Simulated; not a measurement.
# What other settings do to the phonons of Cs3Bi (model cell, started as anti-ReO3 type), part 2 of 2

Aim: a phonon run on Cs3Bi (model cell, started as anti-ReO3 type) at the usual settings, then tests of other inputs against it.

DFT PBEsol, scalar-relativistic, plane waves, PAW.

So far, highest optical mode at the zone centre (no LO-TO term) (cm⁻¹): step 2 (phonons on a q mesh) 71.8; step 3 (occupations Fermi-Dirac, smearing width 0.25 eV) 71.2; step 4 (occupations Gaussian, smearing width 0.3 eV) 71.6.

The structure was built from a prototype and need not be the compound's stable phase.

**5. Test: another q mesh**

The change under test: another q mesh. The response couples k to k + q. Against the base run the input also has a cap on SCF iterations.

Contents of input.yaml:

```yaml
crystal:
  lattice:
    - [7.5774650022, 0.0, 0.0]
    - [0.0, 7.5774650022, 0.0]
    - [0.0, 0.0, 7.5774650022]
  atoms:
    - { symbol: Bi, position: [0.0, 0.0, 0.0] }
    - { symbol: Cs, position: [0.5, 0.0, 0.0] }
    - { symbol: Cs, position: [0.0, 0.5, 0.0] }
    - { symbol: Cs, position: [0.0, 0.0, 0.5] }
kpoints:
  mp_grid: { grid: [6, 6, 6] }
hamiltonian:
  xc: pbesol
scf:
  occupations: { method: methfessel_paxton, width: 0.15 }
  max_iter: 50
output:
  eigenvalues: true
phonons:
  method: dfpt
  qmesh: [5, 5, 5]
  temperatures: { t_max: 1000, t_step: 50 }
  qpath:
    path:
      - [[0.0, 0.0, 0.0], [0.0, 0.5, 0.0], [0.5, 0.5, 0.0], [0.0, 0.0, 0.0], [0.5, 0.5, 0.5], [0.0, 0.5, 0.0]]
      - [[0.5, 0.5, 0.5], [0.5, 0.5, 0.0]]
    npoints: 10
```

Command:

```
$ dft run input.yaml --threads 4 --pin off --max-ram 7168MiB --backend cpu --events-out ev --progress --plain --runs-dir out
```

Numbers of over 12 decimals in the logs are rounded to 6 here.

Output:

```text
Warning: the 6x6x6 k mesh does not hold 124 of the 125 requested q, among them q = (0, 0, 0.2) of phonons.qmesh (the mesh's divisions times q: (0, 0, 1.200000)), which it misses, and the deck smears. If the converged state has partly filled bands (fractional occupations, or a band filled at one k or k + q and empty at another: a metal; a gapped crystal whose smearing reaches a band edge, as Fermi-Dirac does for a gap under about twenty widths; or one whose k mesh leaves the Fermi level beyond a band edge at some k + q) the run will refuse this, after the SCF or at the pair pass of the first q whose k + q partners show such bands. [rest of the remark cut]
Warning: the 6x6x6 k mesh does not hold 124 of the 125 requested q, among them q = (0, 0, 0.2) of phonons.qmesh (the mesh's divisions times q: (0, 0, 1.200000)), which it misses. Where each spin channel of the converged state fills one whole number of bands, its own, at every k and k + q (a gapped crystal under scf.occupations.method: fixed, without spin polarisation, is such a state), the run solves such a q all the [...]
zone centre: on kpoints.mp_grid the ground state, and the responses unless they are solved on pairs of k-points, stand on 64 of the mesh's 216 k-points, reduced under 8 symmetry operations, with k and −k counted as one. Each operation leaves every solved displacement unchanged or reverses it
Engine: dft, aarch64-unknown-linux-gnu
Pseudopotentials: kind: paw
Pseudopotential: Bi, paw, valence charge 15, recommended cutoff 420 eV (normal), Bi.paw
Pseudopotential: Cs, paw, valence charge 9, recommended cutoff 420 eV (normal), Cs.paw
Functional definition: PBEsol
  exchange = pbesol_x
  correlation = pbesol_c
Crystal: 4 atoms, lattice volume = 435.083 Å³
Basis set: ecut = 420 eV (smoothed over ±3.0 %; plane waves to 437.0 eV, density to 1747.9 eV), 9045 PW (Γ), exchange–correlation on 108×108×108 points (8 copies of the dense FFT grid, shifted against one another)
Bands: 26, of which v1, the nominal top of the filled ones, is band 21 counted from 1 (20 counted from 0)
Symmetry: 48 space group operations
k-points: 64 of 216 (irreducible under 8 space group operations)
Non-local potential: Bi, projectors of the file, l = 0: 2, l = 1: 2, l = 2: 2, l = 3: 2
Non-local potential: Cs, projectors of the file, l = 0: 3, l = 1: 2, l = 2: 2, l = 3: 2
PAW form: soft (Blöchl's): semilocal exchange-correlation on the pseudo side does not see the compensation charge
PAW frozen core: Bi, regenerated for the run's functional, and the local potential with it (the file was generated under x = pbe(κ = 0.804, μ = 0.219515), c = pbe(β = 0.066725))
PAW frozen core: Cs, regenerated for the run's functional, and the local potential with it (the file was generated under x = pbe(κ = 0.804, μ = 0.219515), c = pbe(β = 0.066725))
[...]
SCF 1 converged in 10 iterations: F = -29000.124905 eV  dr2 = 2.76e-12
[...]
k-points: 20 of 216
[...]
eigensolver tolerance schedule: the retry pair's looser diagonalisation over-reported the residual by 35912.53 of it (diagonalisation noise at an unbounded share of the residual, at the tolerance the schedule requests for it); recorded, not acted on — ethr = c·dr2/N_el stays at c = 1.0e-1
[...]
SCF 2 converged in 10 iterations: F = -29000.124905 eV  dr2 = 1.05e-13
phonons: the bands overlap, so this run is a metal and interpolates without the dipole-dipole term. If the crystal is really an insulator or semiconductor, its LO-TO splitting is missing
DFPT response loops at Γ: preconditioner auto → none (partly filled bands, converged f_vac=0.395); β = 0.50; Broyden in place of MSR1
Step failed. What follows is not a result of the run: it is the report of the last solve that finished, which converged after 10 SCF iterations.
Free energy (F): -29000.124905 eV
Harris-Foulkes:  -29000.124905 eV  (|F-HF|=2.91e-11)
Internal energy: -29000.123929 eV  (E = F + TS)
E sigma→0 (E₀):  -29000.124661 eV
Entropy (-TS):   -0.000976 eV (-0.244 meV/atom)
Fermi energy:    1.959327 eV
Step filling:    the computed levels leave a gap of 0.0000 eV = 0.0 smearing widths at the electron count; against every level under it full and every level over it empty, smearing changes F+E_penalty+E_count by +0.338 meV and its σ→0 estimate by +0.582 meV
--- Per-component energies (eV) ---
  E_band       = -469.443563
  E_kinetic    = 729.816415
  E_local      = -4325.547974  (includes V_loc(G=0)·N_el)
  E_nonlocal   = 653.632316
  E_hartree    = 1672.753323
  E_xc         = -666.019274
  E_vxc        = -519.605851  (∫ρ·V_xc dr)
  E_paw        = -25460.773600  (= ΣΔE_a)
  E_vpaw       = -353.244587  (= ΣTr[D̂ρ^β])
  E_aug_tail   = -0.000477  (compensation charges beyond the density's cutoff)
  E_ewald      = -1604.506889
  E_core_change = 0.522232  (= ΣΔE_core)
  E_smearing   = -0.000976  (= −TS)
  E_closure    = -0.000000  (closes the sum)
  Σ components = -29000.124905   (vs F -29000.124905, Δ=0.00e0)
--- Band table (eV; the first three rows and the last of 64) ---
  k-point 0: bands = [... 17 lower, -7.3078, 1.4815, 1.9619, 1.9619, 1.9619, 3.2888, 3.2888, 3.7959, ... 1 higher]
  k-point 1: bands = [... 17 lower, -7.1906, 1.4250, 1.8746, 1.9325, 1.9325, 3.2420, 3.3941, 3.8086, ... 1 higher]
  k-point 2: bands = [... 17 lower, -7.0121, 1.1507, 1.8777, 1.8777, 2.0186, 2.9133, 3.6840, 3.8184, ... 1 higher]
  k-point 63: bands = [... 17 lower, -6.5338, 0.9120, 0.9120, 0.9120, 2.8694, 3.5427, 3.5427, 3.5427, ... 1 higher]
End of that report.
Error: the 6x6x6 k mesh cannot serve 124 of the 125 requested q, among them q = (0, 0, 0.2) of phonons.qmesh (the mesh's divisions times q: (0, 0, 1.200000)), which it misses, and this state has partly filled bands (fractional occupations, or a band filled at one k or k + q and empty at another: a metal; a gapped crystal whose smearing reaches a band edge, as Fermi-Dirac does for a gap under about twenty widths; or one whose k mesh leaves the Fermi level beyond a band edge at some k + q). For such a state the DFPT dynamical matrix is right only where every k + q is again a mesh point; [rest of the remark cut]
```

The job ended after 28 s (4 threads of Arm Neoverse V2, shared host; peak memory 2 GiB).

The run ended with an error after its SCF cycle had converged; no result of it is taken.

The fault put into the input: a q mesh that the k mesh doesn't hold.

**6. Results**

- highest optical mode at the zone centre (no LO-TO term), base: 71.8 cm⁻¹
- lowest optical zone-centre mode, base: 12.9 cm⁻¹
- highest optical mode at the zone centre (no LO-TO term), Fermi-Dirac smearing 0.25 eV: 71.2 cm⁻¹
- lowest optical zone-centre mode, Fermi-Dirac smearing 0.25 eV: 14.2 cm⁻¹
- highest optical mode at the zone centre (no LO-TO term), Gaussian smearing 0.3 eV: 71.6 cm⁻¹
- lowest optical zone-centre mode, Gaussian smearing 0.3 eV: 13.8 cm⁻¹

In words: Of the tests that ran, the largest move (1.3 cm⁻¹) comes with Fermi-Dirac smearing 0.25 eV. With Fermi-Dirac smearing 0.25 eV the modes on the same q mesh, paired by rank, move by up to 1.3 cm⁻¹. With Gaussian smearing 0.3 eV the modes on the same q mesh, paired by rank, move by up to 1.3 cm⁻¹. With another q mesh the run ended with an error: a q mesh that the k mesh doesn't hold. The q mesh is too sparse to interpolate, so only the solved wavevectors are given. With no gap, or one that is small against the smearing, the frequencies hang on the k mesh and the smearing, most of all near Kohn anomalies. Spin-orbit coupling is left out, which can matter for the heavy elements here. The starting cell was built on a prototype and not taken from a measurement, so the phase need not exist. These are harmonic frequencies at zero temperature: anharmonic shifts, linewidths and thermal expansion are left out.

[Logs are printed without paths, hosts, clocks, repeated set-up lines and the standing remarks that a program may print on its own settings, such as how far it seeks lower states.]

[Hosts, paths, dates, database ids (printed as entryN), source tags and the programs' standing remarks are cut or masked in the printed files.]
